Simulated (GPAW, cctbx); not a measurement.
# Reading charge transfer from structure factors

SbPd, P6_3/mmc (no. 194), a = 3.4399 Å, b = 3.4399 Å, c = 8.0091 Å, α = 90.00°, β = 90.00°, γ = 120.00°.

| atom | mult. | x | y | z |
| --- | --- | --- | --- | --- |
| Sb1 | 2 | 0 | 0 | 0 |
| Pd1 | 2 | 1/3 | 2/3 | 1/4 |

The structure was built from the NiAs structure type, with a starting volume within about 10 % of a database entry's, and then relaxed; it need not be the stable form.

Absolute values of the static structure factors of the conventional cell from DFT (PBE, GPAW) against free spherical atoms, in electrons:

| hkl | d (Å) | free atoms | crystal |
| --- | --- | --- | --- |
| 002 | 4.005 | 7.92 | 8.16 |
| 100 | 2.979 | 46.71 | 46.90 |
| 101 | 2.792 | 66.67 | 66.28 |
| 102 | 2.390 | 117.50 | 117.17 |
| 004 | 2.002 | 144.76 | 144.21 |
| 103 | 1.988 | 59.18 | 58.82 |
| 110 | 1.720 | 135.89 | 135.70 |
| 104 | 1.662 | 39.32 | 39.36 |
| 112 | 1.580 | 7.84 | 7.98 |
| 200 | 1.490 | 37.59 | 37.61 |

**Question.** Which way does charge move, and which reflections show it best?

Project each element's phase sum on the total phase. |F| rises if density moves to atoms that scatter in phase and falls if it moves to atoms that scatter against it; the rule is for low angles, since changes of shape take over beyond. Where all elements are in phase the terms compete, and the compactness of the donor's and the acceptor's density matters too.

| hkl | Sb in phase | Pd in phase | change (e) | (%) |
| --- | --- | --- | --- | --- |
| 002 | +2.0 | -2.0 | +0.24 | +3.1 |
| 100 | +2.0 | -1.0 | +0.19 | +0.4 |
| 101 | 0.0 | +1.7 | -0.39 | -0.6 |
| 102 | +2.0 | +1.0 | -0.33 | -0.3 |
| 004 | +2.0 | +2.0 | -0.55 | -0.4 |
| 103 | 0.0 | +1.7 | -0.36 | -0.6 |
| 110 | +2.0 | +2.0 | -0.19 | -0.1 |
| 104 | +2.0 | -1.0 | +0.04 | +0.1 |

Low-angle reflections that set elements apart and change by more than 0.05 e: 002, 100, 101 and 103. The signs fit a gain of density on Sb and a loss on Pd. The best witness is 002, +3.1 %, where Sb enters with +2.0. The real-space density agrees: Voronoi charges Sb -0.06, Pd +0.06 e. The shortest bond, Sb–Pd, has Δρ = +0.05 e/Å³ at its midpoint.

What the underlying runs cost (SbPd), on shared hosts:

| program | run | level | atoms | k-mesh | cutoff | hardware | wall time |
| --- | --- | --- | --- | --- | --- | --- | --- |
| GPAW | relaxation | PBE | 4 | 6×6×3 | 570 eV | 4 MPI ranks of Arm Neoverse N1 | 5.4 min |
| GPAW | SCF and density | PBE | 4 | 8×8×3 | 450 eV | 4 MPI ranks of Arm Neoverse N1 | 27 s |
| cctbx | structure factors | – | – | – | – | 1 thread of Arm Neoverse N1 | 0.48 s |

Each time is that of one step. Some steps read the files of earlier runs, which need not all be listed here.
